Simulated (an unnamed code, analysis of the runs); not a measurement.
# Scatterers in a linear As chain, part 6 of 6

Which defect blocks the current most, and in which spin?

unnamed code; DFT LDA, plane waves, PAW; relaxation of a chain's period (the session's first sound run).

So far, conductance of the junction (G₀): step 5 (transmission, 14 atoms, spin collinear, defect one As replaced by Nb) 1.17; step 8 (transmission, 16 atoms, spin none, defect CO placed at the side, top site) 0.996; step 11 (transmission between the leads, 15 atoms, spin none, defect N set into the chain) 2.19.

## Step 12: Landauer integrals, 15 atoms

This step: Landauer integrals over the computed T(E), interpolated linearly between its energies (analysis of the runs above).

Numbers from this step:

```yaml
conductance_at_300_k_interpolated_from_t_e: 2.189 G₀
thermopower_at_300_k: 0.4947 μV/K
lorenz_number_over_l0: 0.9960
```

T(E) held rigid; rough near sharp steps of T(E). Conductance at 300 K against shift of the leads' level:

```tsv
shift of the leads' level (eV)	conductance at 300 K (G₀)
-1.6	0.474
-1.4	0.577
-1.2	0.865
-1.0	1.36
-0.8	1.78
-0.6	1.99
-0.4	2.10
-0.2	2.18
0.0	2.19
0.2	2.12
0.4	2.00
0.6	1.90
0.8	1.88
1.0	1.96
1.2	2.09
1.4	2.19
1.6	2.20
```

T(E) held rigid; rough near sharp steps of T(E). Thermopower at 300 K against shift of the leads' level:

```tsv
shift of the leads' level (eV)	thermopower at 300 K (μV/K)
-1.65	-2.51
-1.55	-5.40
-1.45	-9.10
-1.40	-11.2
-1.30	-15.1
-1.20	-17.5
-1.10	-17.0
-1.05	-15.7
-0.95	-11.7
-0.85	-7.68
-0.75	-4.81
-0.65	-3.19
-0.60	-2.72
-0.50	-2.11
-0.40	-1.69
-0.30	-1.27
-0.20	-0.784
-0.15	-0.501
-0.05	0.143
0.05	0.855
0.15	1.54
0.20	1.83
0.30	2.21
0.40	2.24
0.50	1.89
0.60	1.20
0.65	0.758
0.75	-0.207
0.85	-1.15
0.95	-1.90
1.05	-2.31
1.10	-2.37
1.20	-2.18
1.30	-1.66
1.40	-0.946
1.45	-0.583
1.55	0.0523
1.65	0.472
```

The two levels move by half the bias each and T(E) is held rigid. Table of current from the zero-bias T(E) by bias:

```tsv
bias (V)	current from the zero-bias T(E) (μA)
0.000	0
0.100	17.0
0.200	33.9
0.300	50.7
0.400	67.4
0.500	84.0
0.600	100
0.700	117
0.800	133
0.900	148
1.000	164
1.100	179
1.200	194
1.300	209
1.400	224
1.500	239
1.600	253
1.700	267
1.800	281
1.900	294
2.000	307
```

The thermopower is 0.495 μV/K. The Lorenz ratio is 1.00, where the Wiedemann-Franz law gives 1. Moving the level by up to 0.1 eV either way gives -0.19 to 1.2 μV/K.

## Step 13: The same system on other settings

This step: DFT LDA, plane waves, PAW; transmission of a junction in a chain; changed: output.transmission.e_range = [-80, 80], output.transmission.de = 5, scf.max_iter = 80 (unnamed code).

System of this step: linear As chain, one As replaced by Nb. The cell holds 14 atoms: 13 As and 1 Nb. Cell: a = 7.500 Å, b = 7.500 Å, c = 32.781 Å, α = 90.0°, β = 90.0°, γ = 90.0°. Regions: held atoms, 7 atoms (7 As); free atoms, 7 atoms (6 As and 1 Nb). Vacuum lies along a and b. The structure's axis is c.

The input of the transmission run (one As replaced by Nb) is made doubtful on purpose. The ELF is not written this time.

Contents of input.yaml:

```yaml
crystal:
  lattice:
    - [7.5, 0.0, 0.0]
    - [0.0, 7.5, 0.0]
    - [0.0, 0.0, 32.7814378487]
  atoms:
    - { symbol: As, position: [0.5, 0.5, 0.0] }
    - { symbol: As, position: [0.5, 0.5, 0.069663635] }
    - { symbol: As, position: [0.5, 0.5, 0.139327271] }
    - { symbol: As, position: [0.5, 0.5, 0.208990906] }
    - { symbol: As, position: [0.5, 0.5, 0.2761611622] }
    - { symbol: As, position: [0.5, 0.5, 0.3590558945], spin: 0.08 }
    - { symbol: As, position: [0.5, 0.5, 0.4253469137] }
    - { symbol: Nb, position: [0.5, 0.5, 0.5], spin: 1.49 }
    - { symbol: As, position: [0.5, 0.5, 0.5746530863] }
    - { symbol: As, position: [0.5, 0.5, 0.6409441055], spin: 0.08 }
    - { symbol: As, position: [0.5, 0.5, 0.7238388378] }
    - { symbol: As, position: [0.5, 0.5, 0.791009094] }
    - { symbol: As, position: [0.5, 0.5, 0.860672729] }
    - { symbol: As, position: [0.5, 0.5, 0.930336365] }
magnetization:
  spin_polarized: true
kpoints:
  mp_grid: { grid: [1, 1, 4] }
scf:
  occupations: { method: fermi_dirac, width: 0.05 }
  max_iter: 80
hamiltonian:
  xc: lda
output:
  transmission:
    e_range: [-80, 80]
    de: 5
    kmesh: [1, 1]
    reduced_basis: true
    leads: [[13, 0]]
  dos: { projected: true, e_range: [-4, 3] }
  write_potential: true
  write_density: true
  volumetric_format: npy
```

Run with:

```bash
$ dft run input.yaml --threads 4 --pin off --max-ram 8192MiB --backend cpu --events-out ev --progress --plain --runs-dir out
```

The log of the run:

```text
Error: inconsistent input (output.transmission.e_range, basis.ecutwfc): energies over 52 eV from the Fermi level are not served at this cutoff: ask for nearer ones, or raise it
```

Wall time 0.07 s (4 threads of AMD EPYC 9B45 (Zen 5), shared host); peak memory 0.1 GiB.

The program refused the input before any cycle.

The program's message: “Error: inconsistent input (output.transmission.e_range, basis.ecutwfc): energies over 52 eV from the Fermi level are not served at this cutoff: ask for nearer ones, or raise it”

The change that led to it: output.transmission.e_range = [-80, 80] and output.transmission.de = 5.

## Step 14: Summary of results

```yaml
conductance_of_the_perfect_wire: 3.00 G₀
conductance_one_as_replaced_by_nb: 1.17 G₀ (one error term of 68 %, so a rough value at best)
thermopower_one_as_replaced_by_nb: -15.3 μV/K (rough, as the conductance is)
spin_polarisation_of_t_at_the_fermi_level_one_as_replaced_by_nb: -34.8 %
conductance_co_placed_at_the_side_top_site: 0.996 G₀
thermopower_co_placed_at_the_side_top_site: 0.109 μV/K
conductance_n_set_into_the_chain: 2.19 G₀
thermopower_n_set_into_the_chain: 0.495 μV/K
```

The lowest conductance comes with CO placed at the side, top site (0.996 G₀) and the highest with N set into the chain (2.19 G₀). With one As replaced by Nb, 39 % of the conductance of that run's own lead (3.00 G₀) is left. With CO placed at the side, top site, 33 % of the conductance of that run's own lead (3.00 G₀) is left. With N set into the chain, 73 % of the conductance of that run's own lead (3.00 G₀) is left. Transport is coherent and elastic here: the atoms are frozen, so scattering by vibrations plays no part. With CO placed at the side, top site several atoms of the wire itself moved far in the relaxation, so the changed stretch between the held leads may scatter as well as the defect. Adsorbates are named by the site where they were placed; the distances after each relaxation show where they ended. The free region is short: held atoms still bear up to 1.2 eV/Å after a relaxation. No search over magnetic orders was made; another may lie lower. In 3 runs the program finds the step of the lead's Hamiltonian too large, so longer leads may change the transmission. One term of the program's error estimate for a conductance, of a junction or of the perfect wire, reaches 68 % in this session. A cell with an odd number of electrons ran without spin; a level of the scatterer near the Fermi level could split if spin were allowed. The program marked the mesh across the current as unconverged: one point across may be too few, as where atoms come near their images or a face has no vacuum. The lead's cell of one atom keeps the chain straight and evenly spaced; a zigzag or dimerised form may lie lower.

[Logs are printed without paths, hosts, clocks, repeated set-up lines and the standing remarks that a program may print on its own settings, such as how far it seeks lower states.]

[Hosts, paths, dates, database ids (printed as entryN), source tags and the programs' standing remarks are cut or masked in the printed files.]
